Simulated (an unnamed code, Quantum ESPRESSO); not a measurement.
# Evanescent states of PbF2, fluorite type, lattice constant set to 5.909 Å, part 2 of 3

Aim: how fast states decay in the gap of PbF2, fluorite type, lattice constant set to 5.909 Å.

Quantum ESPRESSO 7.5; plane-wave DFT, LDA, GBRV ultrasoft pseudopotentials; cross-check by the unnamed code with PAW datasets.

So far. Step 2 (Self-consistent run): The run needed 11 iterations to bring the estimated error under 1e-09 Ry.

## (3) Complex bands with pwcond.x

Level of this step: complex band structure by pwcond; plane-wave DFT, LDA, GBRV ultrasoft pseudopotentials (Quantum ESPRESSO).

ikind = 0 solves one period of the crystal for all kz, real and complex, at each energy and k across. ewind and epsproj trim the two-dimensional plane-wave basis; nz1 sets the subslabs.

File cbs.in:

```
&inputcond
  outdir = './out'
  prefixl = 'scf'
  band_file = 'cbs'
  ikind = 0
  ewind = 4.0
  epsproj = 1e-05
  nz1 = 7
  energy0 = 9.9
  denergy = -0.3
/
4
  0.00000000 0.00000000 1.00000000
  0.50000000 0.00000000 1.00000000
  0.50000000 0.50000000 1.00000000
  0.25000000 0.00000000 1.00000000
41
```

Launch:

```bash
$ OMP_NUM_THREADS=1 mpirun -n 2 pwcond.x -in cbs.in > cbs.out
```

The program printed:

```text
[banner, memory and clock lines left out]
Program PWCOND v.7.5 starts

          URL

     ./out/scf.save/

     IMPORTANT: XC functional enforced from input :
     Exchange-correlation= PZ
                           (   1   1   0   0   0   0   0)
     Any further DFT definition will be discarded
     Please, verify this is what you really want

     Check: negative core charge=   -0.000010

     negative rho (up, down):  2.611E-02 0.000E+00
     Reading collected, re-writing distributed wavefunctions

===== INPUT FILE containing the left lead =====

     GEOMETRY:

     lattice parameter (alat)  =       7.8958  a.u.
     the volume                =     696.1592 (a.u.)^3
     the cross section         =      62.3442 (a.u.)^2
     l of the unit cell        =       1.4142 (alat)
     number of atoms/cell      =            6
     number of atomic types    =            2

     crystal axes: (cart. coord. in units of alat)
               a(1) = (  1.0000  0.0000  0.0000 )
               a(2) = (  0.0000  1.0000  0.0000 )
               a(3) = (  0.0000  0.0000  1.4142 )

   Cartesian axes

     site n.     atom                  positions (alat units)
          1        Pb     tau(  1)=(  0.0000  0.0000  1.4142  )
          2        F      tau(  2)=(  0.5000  0.0000  0.3536  )
          3        F      tau(  3)=(  0.0000  0.5000  0.3536  )
          4        Pb     tau(  4)=(  0.5000  0.5000  0.7071  )
          5        F      tau(  5)=(  0.5000  0.0000  1.0607  )
          6        F      tau(  6)=(  0.0000  0.5000  1.0607  )

     nr1s                      =           32
     nr2s                      =           32
     nr3s                      =           45
     nr1sx                     =           32
     nr2sx                     =           32
     nr3sx                     =           45
     nr1                       =           36
     nr2                       =           36
     nr3                       =           54
     nr1x                      =           36
     nr2x                      =           36
     nr3x                      =           54

 _______________________________
  Radii of nonlocal spheres:

     type       ibeta     ang. mom.          radius (alat units)
       Pb         1         0                    0.2943
       Pb         2         0                    0.2943
       Pb         3         1                    0.2943
       Pb         4         1                    0.2943
       Pb         5         2                    0.2943
       Pb         6         2                    0.2943
       F          1         0                    0.1788
       F          2         0                    0.1788
       F          3         1                    0.1788
       F          4         1                    0.1788
----- General information -----

----- Complex band structure calculation -----

     nrx                       =           32
     nry                       =           32
     nz1                       =            7

     energy0               =         9.9E+00
     denergy               =        -3.0E-01
     nenergy               =         41
     ecut2d                =         4.0E+01
     ewind                 =         4.0E+00
     epsproj               =         1.0E-05

     number of k_|| points=    4
                       cryst. coord.
        k(    1) = (   0.0000000   0.0000000), wk =   0.2500000
        k(    2) = (   0.5000000   0.0000000), wk =   0.2500000
        k(    3) = (   0.5000000   0.5000000), wk =   0.2500000
        k(    4) = (   0.2500000   0.0000000), wk =   0.2500000
----- Information about left lead -----

     nocros                   =           18
     noins                    =           50
     norb                     =           86
     norbf                    =           86
     nrz                      =           45

      iorb      type   ibeta   ang. mom.   m       position (alat)
        1        1       1        0        1   taunew(   1)=(  0.0000  0.0000  0.0000)
        2        1       2        0        1   taunew(   2)=(  0.0000  0.0000  0.0000)
        3        1       3        1        1   taunew(   3)=(  0.0000  0.0000  0.0000)
        4        1       3        1        2   taunew(   4)=(  0.0000  0.0000  0.0000)
        5        1       3        1        3   taunew(   5)=(  0.0000  0.0000  0.0000)
        6        1       4        1        1   taunew(   6)=(  0.0000  0.0000  0.0000)
        7        1       4        1        2   taunew(   7)=(  0.0000  0.0000  0.0000)
        8        1       4        1        3   taunew(   8)=(  0.0000  0.0000  0.0000)
        9        1       5        2        1   taunew(   9)=(  0.0000  0.0000  0.0000)
       10        1       5        2        2   taunew(  10)=(  0.0000  0.0000  0.0000)
       11        1       5        2        3   taunew(  11)=(  0.0000  0.0000  0.0000)
       12        1       5        2        4   taunew(  12)=(  0.0000  0.0000  0.0000)
       13        1       5        2        5   taunew(  13)=(  0.0000  0.0000  0.0000)
       14        1       6        2        1   taunew(  14)=(  0.0000  0.0000  0.0000)
       15        1       6        2        2   taunew(  15)=(  0.0000  0.0000  0.0000)
       16        1       6        2        3   taunew(  16)=(  0.0000  0.0000  0.0000)
       17        1       6        2        4   taunew(  17)=(  0.0000  0.0000  0.0000)
       18        1       6        2        5   taunew(  18)=(  0.0000  0.0000  0.0000)
       19        2       1        0        1   taunew(  19)=(  0.5000  0.0000  0.3536)
       20        2       2        0        1   taunew(  20)=(  0.5000  0.0000  0.3536)
       21        2       3        1        1   taunew(  21)=(  0.5000  0.0000  0.3536)
       22        2       3        1        2   taunew(  22)=(  0.5000  0.0000  0.3536)
       23        2       3        1        3   taunew(  23)=(  0.5000  0.0000  0.3536)
       24        2       4        1        1   taunew(  24)=(  0.5000  0.0000  0.3536)
       25        2       4        1        2   taunew(  25)=(  0.5000  0.0000  0.3536)
       26        2       4        1        3   taunew(  26)=(  0.5000  0.0000  0.3536)
       27        2       1        0        1   taunew(  27)=(  0.0000  0.5000  0.3536)
       28        2       2        0        1   taunew(  28)=(  0.0000  0.5000  0.3536)
       29        2       3        1        1   taunew(  29)=(  0.0000  0.5000  0.3536)
       30        2       3        1        2   taunew(  30)=(  0.0000  0.5000  0.3536)
       31        2       3        1        3   taunew(  31)=(  0.0000  0.5000  0.3536)
       32        2       4        1        1   taunew(  32)=(  0.0000  0.5000  0.3536)
       33        2       4        1        2   taunew(  33)=(  0.0000  0.5000  0.3536)
       34        2       4        1        3   taunew(  34)=(  0.0000  0.5000  0.3536)
       35        1       1        0        1   taunew(  35)=(  0.5000  0.5000  0.7071)
       36        1       2        0        1   taunew(  36)=(  0.5000  0.5000  0.7071)
       37        1       3        1        1   taunew(  37)=(  0.5000  0.5000  0.7071)
       38        1       3        1        2   taunew(  38)=(  0.5000  0.5000  0.7071)
       39        1       3        1        3   taunew(  39)=(  0.5000  0.5000  0.7071)
       40        1       4        1        1   taunew(  40)=(  0.5000  0.5000  0.7071)
       41        1       4        1        2   taunew(  41)=(  0.5000  0.5000  0.7071)
       42        1       4        1        3   taunew(  42)=(  0.5000  0.5000  0.7071)
       43        1       5        2        1   taunew(  43)=(  0.5000  0.5000  0.7071)
       44        1       5        2        2   taunew(  44)=(  0.5000  0.5000  0.7071)
       45        1       5        2        3   taunew(  45)=(  0.5000  0.5000  0.7071)
       46        1       5        2        4   taunew(  46)=(  0.5000  0.5000  0.7071)
       47        1       5        2        5   taunew(  47)=(  0.5000  0.5000  0.7071)
       48        1       6        2        1   taunew(  48)=(  0.5000  0.5000  0.7071)
       49        1       6        2        2   taunew(  49)=(  0.5000  0.5000  0.7071)
       50        1       6        2        3   taunew(  50)=(  0.5000  0.5000  0.7071)
       51        1       6        2        4   taunew(  51)=(  0.5000  0.5000  0.7071)
       52        1       6        2        5   taunew(  52)=(  0.5000  0.5000  0.7071)
       53        2       1        0        1   taunew(  53)=(  0.5000  0.0000  1.0607)
       54        2       2        0        1   taunew(  54)=(  0.5000  0.0000  1.0607)
       55        2       3        1        1   taunew(  55)=(  0.5000  0.0000  1.0607)
       56        2       3        1        2   taunew(  56)=(  0.5000  0.0000  1.0607)
       57        2       3        1        3   taunew(  57)=(  0.5000  0.0000  1.0607)
       58        2       4        1        1   taunew(  58)=(  0.5000  0.0000  1.0607)
       59        2       4        1        2   taunew(  59)=(  0.5000  0.0000  1.0607)
       60        2       4        1        3   taunew(  60)=(  0.5000  0.0000  1.0607)
       61        2       1        0        1   taunew(  61)=(  0.0000  0.5000  1.0607)
       62        2       2        0        1   taunew(  62)=(  0.0000  0.5000  1.0607)
       63        2       3        1        1   taunew(  63)=(  0.0000  0.5000  1.0607)
       64        2       3        1        2   taunew(  64)=(  0.0000  0.5000  1.0607)
       65        2       3        1        3   taunew(  65)=(  0.0000  0.5000  1.0607)
       66        2       4        1        1   taunew(  66)=(  0.0000  0.5000  1.0607)
       67        2       4        1        2   taunew(  67)=(  0.0000  0.5000  1.0607)
       68        2       4        1        3   taunew(  68)=(  0.0000  0.5000  1.0607)
       69        1       1        0        1   taunew(  69)=(  0.0000  0.0000  1.4142)
       70        1       2        0        1   taunew(  70)=(  0.0000  0.0000  1.4142)
       71        1       3        1        1   taunew(  71)=(  0.0000  0.0000  1.4142)
       72        1       3        1        2   taunew(  72)=(  0.0000  0.0000  1.4142)
       73        1       3        1        3   taunew(  73)=(  0.0000  0.0000  1.4142)
       74        1       4        1        1   taunew(  74)=(  0.0000  0.0000  1.4142)
       75        1       4        1        2   taunew(  75)=(  0.0000  0.0000  1.4142)
       76        1       4        1        3   taunew(  76)=(  0.0000  0.0000  1.4142)
       77        1       5        2        1   taunew(  77)=(  0.0000  0.0000  1.4142)
       78        1       5        2        2   taunew(  78)=(  0.0000  0.0000  1.4142)
       79        1       5        2        3   taunew(  79)=(  0.0000  0.0000  1.4142)
       80        1       5        2        4   taunew(  80)=(  0.0000  0.0000  1.4142)
       81        1       5        2        5   taunew(  81)=(  0.0000  0.0000  1.4142)
       82        1       6        2        1   taunew(  82)=(  0.0000  0.0000  1.4142)
       83        1       6        2        2   taunew(  83)=(  0.0000  0.0000  1.4142)
       84        1       6        2        3   taunew(  84)=(  0.0000  0.0000  1.4142)
       85        1       6        2        4   taunew(  85)=(  0.0000  0.0000  1.4142)
       86        1       6        2        5   taunew(  86)=(  0.0000  0.0000  1.4142)
 ngper, shell number =          193          29
 ngper, n2d =          193         193
---  E-Ef =    9.9000000  k =    0.0000000   0.0000000
---  ie =          1  ik =          1
 Nchannels of the left tip =            2
 Right moving states:
   k1(2pi/a)   k2(2pi/a)   E-Ef (eV)
   0.2181127   0.0000016   9.9000000
   0.3576218   0.0000000   9.9000000
 Left moving states:
   k1(2pi/a)   k2(2pi/a)   E-Ef (eV)
  -0.2181127   0.0000016   9.9000000
  -0.3576218   0.0000000   9.9000000

---  E-Ef =    9.6000000  k =    0.0000000   0.0000000
---  ie =          2  ik =          1
 Nchannels of the left tip =            1
 Right moving states:
   k1(2pi/a)   k2(2pi/a)   E-Ef (eV)
   0.3071972   0.0000000   9.6000000
 Left moving states:
   k1(2pi/a)   k2(2pi/a)   E-Ef (eV)
  -0.3071972   0.0000000   9.6000000
[... further energies and points left out ...]
---  E-Ef =   -1.8000000  k =    0.2500000   0.0000000
---  ie =         40  ik =          4
 Nchannels of the left tip =            2
 Right moving states:
   k1(2pi/a)   k2(2pi/a)   E-Ef (eV)
  -0.2740134   0.0000000  -1.8000000
  -0.2807524   0.0000000  -1.8000000
 Left moving states:
   k1(2pi/a)   k2(2pi/a)   E-Ef (eV)
   0.2740134   0.0000000  -1.8000000
   0.2807524   0.0000000  -1.8000000

---  E-Ef =   -2.1000000  k =    0.2500000   0.0000000
---  ie =         41  ik =          4
 Nchannels of the left tip =            3
 Right moving states:
   k1(2pi/a)   k2(2pi/a)   E-Ef (eV)
  -0.2493788   0.0000000  -2.1000000
   0.2520264   0.0000000  -2.1000000
  -0.4898338  -0.0000000  -2.1000000
 Left moving states:
   k1(2pi/a)   k2(2pi/a)   E-Ef (eV)
   0.2493788   0.0000000  -2.1000000
  -0.2520264   0.0000000  -2.1000000
   0.4898338  -0.0000000  -2.1000000

Note: The following floating-point exceptions are signalling: IEEE_UNDERFLOW_FLAG IEEE_DENORMAL
Note: The following floating-point exceptions are signalling: IEEE_UNDERFLOW_FLAG IEEE_DENORMAL
```

Numbers from this step:

- peak of the smallest κ at the zone centre: 0.642 Å⁻¹
- energy of the peak at the zone centre: 1.2 eV
- peak of the smallest κ at (1/2, 0): 0.765 Å⁻¹
- peak of the smallest κ at (1/2, 1/2): 0.438 Å⁻¹
- peak of the smallest κ at (1/4, 0): 0.702 Å⁻¹

K across = (0, 0) in the cell's reciprocal vectors; values within 0.0025 1/Å of each other count once, columns are sorted by size at each energy, a dash where no further value was kept. The Im kz of the slowest decaying states by energy, zero at the highest filled level of the SCF mesh:

| energy (eV) | decay 1 (Å⁻¹) | decay 2 (Å⁻¹) | decay 3 (Å⁻¹) |
| --- | --- | --- | --- |
| -2.10 | 0.119 | 0.172 | 0.705 |
| -1.80 | 0.623 | 1.28 | 1.30 |
| -1.20 | 0.376 | 0.62 | 0.643 |
| -0.90 | 0.48 | 0.667 | 0.772 |
| -0.30 | 0.606 | 0.705 | 0.943 |
| 0.00 | 0.213 | 0.649 | 0.72 |
| 0.30 | 0.356 | 0.684 | 0.731 |
| 0.90 | 0.566 | 0.727 | 0.737 |
| 1.20 | 0.642 | 0.749 | 0.757 |
| 1.50 | 0.633 | 0.75 | 0.774 |
| 2.10 | 0.599 | 0.746 | 0.801 |
| 2.40 | 0.576 | 0.741 | 0.812 |
| 3.00 | 0.515 | 0.724 | 0.827 |
| 3.30 | 0.475 | 0.712 | 0.833 |
| 3.60 | 0.426 | 0.697 | 0.837 |
| 4.20 | 0.233 | 0.659 | 0.842 |
| 4.50 | 0.375 | 0.634 | 0.842 |
| 4.80 | 0.407 | 0.605 | 0.842 |
| 5.40 | 0.421 | 0.527 | 0.838 |
| 5.70 | 0.417 | 0.474 | 0.835 |
| 6.30 | 0.3 | 0.395 | 0.826 |
| 6.60 | 0.051 | 0.378 | 0.82 |
| 6.90 | 0.129 | 0.356 | 0.814 |
| 7.50 | 0.196 | 0.297 | 0.798 |
| 7.80 | 0.038 | 0.21 | 0.257 |
| 8.10 | 0.205 | 0.216 | 0.371 |
| 8.70 | 0.211 | 0.638 | 0.754 |
| 9.00 | 0.199 | 0.741 | 0.749 |
| 9.60 | 0.15 | 0.711 | 0.965 |
| 9.90 | 0.694 | 0.917 | 1.04 |

K across = (0, 0) in the cell's reciprocal vectors. Re kz of states that move upwards against energy, zero at the highest filled level of the SCF mesh:

| energy (eV) | channel 1 (Å⁻¹) | channel 2 (Å⁻¹) | channel 3 = channel 4 (Å⁻¹) |
| --- | --- | --- | --- |
| -2.10 | 0.512 | - | - |
| -1.50 | 0.336 | - | - |
| -0.90 | -0.498 | - | - |
| -0.30 | -0.205 | - | - |
| 0.00 | - | - | - |
| 0.30 | - | - | - |
| 0.90 | - | - | - |
| 1.20 | - | - | - |
| 1.80 | - | - | - |
| 2.40 | - | - | - |
| 3.00 | - | - | - |
| 3.60 | - | - | - |
| 4.20 | - | - | - |
| 4.80 | 0.512 | - | - |
| 5.40 | -0.375 | - | - |
| 6.00 | -0.230 | - | - |
| 6.60 | -0.0233 | - | - |
| 6.90 | 0.325 | 0.325 | - |
| 7.50 | -0.383 | -0.383 | - |
| 8.10 | - | - | - |
| 8.70 | 0.109 | - | - |
| 9.30 | 0.270 | - | - |
| 9.90 | 0.232 | 0.380 | - |

K across = (1/2, 0) in the cell's reciprocal vectors; values within 0.0025 1/Å of each other count once, columns are sorted by size at each energy, a dash where no further value was kept. Table of Im kz of the slowest decaying states by energy, zero at the highest filled level of the SCF mesh:

| energy (eV) | decay 1 (Å⁻¹) | decay 2 (Å⁻¹) | decay 3 (Å⁻¹) |
| --- | --- | --- | --- |
| -2.10 | 0.524 | 1.58 | 1.85 |
| -1.80 | 0.49 | 0.577 | 1.56 |
| -1.50 | 0.189 | 0.613 | 0.63 |
| -1.20 | 0.281 | 0.641 | 0.717 |
| -0.90 | 0.31 | 0.663 | 0.779 |
| -0.60 | 0.29 | 0.681 | 0.826 |
| -0.30 | 0.154 | 0.697 | 0.863 |
| 0.00 | 0.116 | 0.712 | 0.893 |
| 0.30 | 0.398 | 0.725 | 0.917 |
| 0.60 | 0.519 | 0.737 | 0.936 |
| 0.90 | 0.602 | 0.748 | 0.952 |
| 1.20 | 0.663 | 0.759 | 0.964 |
| 1.50 | 0.71 | 0.769 | 0.974 |
| 1.80 | 0.743 | 0.778 | 0.982 |
| 2.10 | 0.762 | 0.787 | 0.987 |
| 2.40 | 0.765 | 0.796 | 0.991 |
| 2.70 | 0.751 | 0.805 | 0.992 |
| 3.00 | 0.72 | 0.813 | 0.992 |
| 3.30 | 0.675 | 0.82 | 0.99 |
| 3.60 | 0.616 | 0.825 | 0.987 |
| 4.20 | 0.458 | 0.829 | 0.975 |
| 4.50 | 0.343 | 0.828 | 0.966 |
| 4.80 | 0.139 | 0.825 | 0.955 |
| 5.10 | 0.819 | 0.942 | 1.36 |
| 5.40 | 0.106 | 0.811 | 0.926 |
| 5.70 | 0.182 | 0.801 | 0.907 |
| 6.00 | 0.188 | 0.79 | 0.883 |
| 6.30 | 0.157 | 0.776 | 0.852 |
| 6.60 | 0.048 | 0.761 | 0.812 |
| 6.90 | 0.744 | 0.755 | 1.33 |
| 7.20 | 0.656 | 0.726 | 1.31 |
| 7.50 | 0.299 | 0.705 | 1.29 |
| 8.10 | 0.251 | 0.657 | 0.772 |
| 8.40 | 0.299 | 0.63 | 0.86 |
| 8.70 | 0.333 | 0.6 | 0.928 |
| 9.00 | 0.36 | 0.567 | 0.989 |
| 9.30 | 0.38 | 0.531 | 1.05 |
| 9.60 | 0.395 | 0.491 | 1.10 |
| 9.90 | 0.356 | 0.363 | 0.438 |

K across = (1/2, 1/2) in the cell's reciprocal vectors; values within 0.0025 1/Å of each other count once, columns are sorted by size at each energy, a dash where no further value was kept. Im kz of the slowest decaying states against energy, zero at the highest filled level of the SCF mesh:

| energy (eV) | decay 1 (Å⁻¹) | decay 2 (Å⁻¹) | decay 3 (Å⁻¹) |
| --- | --- | --- | --- |
| -2.10 | 0.529 | 0.936 | 1.61 |
| -1.80 | 0.531 | 0.64 | 1.60 |
| -1.50 | 0.105 | 0.149 | 0.155 |
| -1.20 | 0.231 | 0.504 | 0.81 |
| -0.90 | 0.298 | 0.47 | 1.01 |
| -0.60 | 0.343 | 0.409 | 1.13 |
| -0.30 | 0.274 | 0.376 | 1.22 |
| 0.00 | 0.4 | 1.29 | 1.5 |
| 0.30 | 0.394 | 0.417 | 1.35 |
| 0.60 | 0.429 | 0.506 | 1.39 |
| 0.90 | 0.436 | 0.58 | 1.44 |
| 1.20 | 0.438 | 0.636 | 1.43 |
| 1.50 | 0.436 | 0.683 | 1.42 |
| 1.80 | 0.429 | 0.723 | 1.40 |
| 2.10 | 0.418 | 0.758 | 1.38 |
| 2.40 | 0.402 | 0.791 | 1.36 |
| 2.70 | 0.381 | 0.822 | 1.35 |
| 3.00 | 0.353 | 0.851 | 1.31 |
| 3.30 | 0.318 | 0.879 | 1.27 |
| 3.60 | 0.271 | 0.907 | 1.23 |
| 4.20 | 0.08 | 0.963 | 1.13 |
| 4.50 | 0.991 | 1.07 | 1.25 |
| 4.80 | 0.997 | 1.04 | 1.24 |
| 5.10 | 0.943 | 1.06 | 1.22 |
| 5.40 | 0.875 | 1.09 | 1.20 |
| 5.70 | 0.802 | 1.12 | 1.19 |
| 6.00 | 0.721 | 1.15 | 1.17 |
| 6.30 | 0.632 | 1.16 | 1.18 |
| 6.60 | 0.53 | 1.15 | 1.21 |
| 6.90 | 0.404 | 1.13 | 1.24 |
| 7.20 | 0.215 | 1.12 | 1.26 |
| 7.50 | 1.10 | 1.29 | 1.38 |
| 8.10 | 0.127 | 0.169 | 1.07 |
| 8.40 | 0.1 | 0.23 | 1.06 |
| 8.70 | 0.272 | 1.04 | 1.30 |
| 9.00 | 0.303 | 1.03 | 1.28 |
| 9.30 | 0.326 | 1.02 | 1.26 |
| 9.60 | 0.344 | 1.00 | 1.24 |
| 9.90 | 0.059 | 0.356 | 0.986 |

K across = (1/4, 0) in the cell's reciprocal vectors; values within 0.0025 1/Å of each other count once, columns are sorted by size at each energy, a dash where no further value was kept. The Im kz of the slowest decaying states by energy, zero at the highest filled level of the SCF mesh:

| energy (eV) | decay 1 (Å⁻¹) | decay 2 (Å⁻¹) | decay 3 (Å⁻¹) |
| --- | --- | --- | --- |
| -2.10 | 0.102 | 0.557 | 0.601 |
| -1.80 | 0.082 | 0.433 | 0.588 |
| -1.20 | 0.032 | 0.334 | 0.635 |
| -0.90 | 0.419 | 0.658 | 0.69 |
| -0.30 | 0.496 | 0.693 | 0.752 |
| 0.00 | 0.181 | 0.47 | 0.706 |
| 0.30 | 0.497 | 0.718 | 0.776 |
| 0.90 | 0.641 | 0.735 | 0.768 |
| 1.20 | 0.677 | 0.74 | 0.766 |
| 1.50 | 0.696 | 0.745 | 0.767 |
| 2.10 | 0.698 | 0.748 | 0.771 |
| 2.40 | 0.686 | 0.748 | 0.773 |
| 3.00 | 0.64 | 0.744 | 0.774 |
| 3.30 | 0.607 | 0.741 | 0.773 |
| 3.60 | 0.567 | 0.736 | 0.77 |
| 4.20 | 0.454 | 0.724 | 0.742 |
| 4.50 | 0.369 | 0.717 | 0.721 |
| 4.80 | 0.233 | 0.697 | 0.709 |
| 5.40 | 0.188 | 0.633 | 0.692 |
| 5.70 | 0.163 | 0.227 | 0.59 |
| 6.30 | 0.166 | 0.266 | 0.461 |
| 6.60 | 0.233 | 0.352 | 0.635 |
| 6.90 | 0.028 | 0.104 | 0.602 |
| 7.50 | 0.316 | 0.521 | 0.64 |
| 7.80 | 0.098 | 0.418 | 0.473 |
| 8.10 | 0.423 | 0.446 | 0.491 |
| 8.70 | 0.313 | 0.591 | 0.595 |
| 9.00 | 0.245 | 0.573 | 0.633 |
| 9.60 | 0.526 | 0.692 | 1.04 |
| 9.90 | 0.383 | 0.739 | 0.997 |

[end of part 2 of 3]

[Logs are printed without paths, hosts, clocks, repeated set-up lines and the standing remarks that a program may print on its own settings, such as how far it seeks lower states.]

[Hosts, paths, dates, database ids (printed as entryN), source tags and the programs' standing remarks are cut or masked in the printed files.]

[Maps of the electrostatic potential energy from the unnamed code leave out the sawtooth potential of an applied field or a dipole correction, so their vacuum need not be flat; planar profiles and work functions include it.]
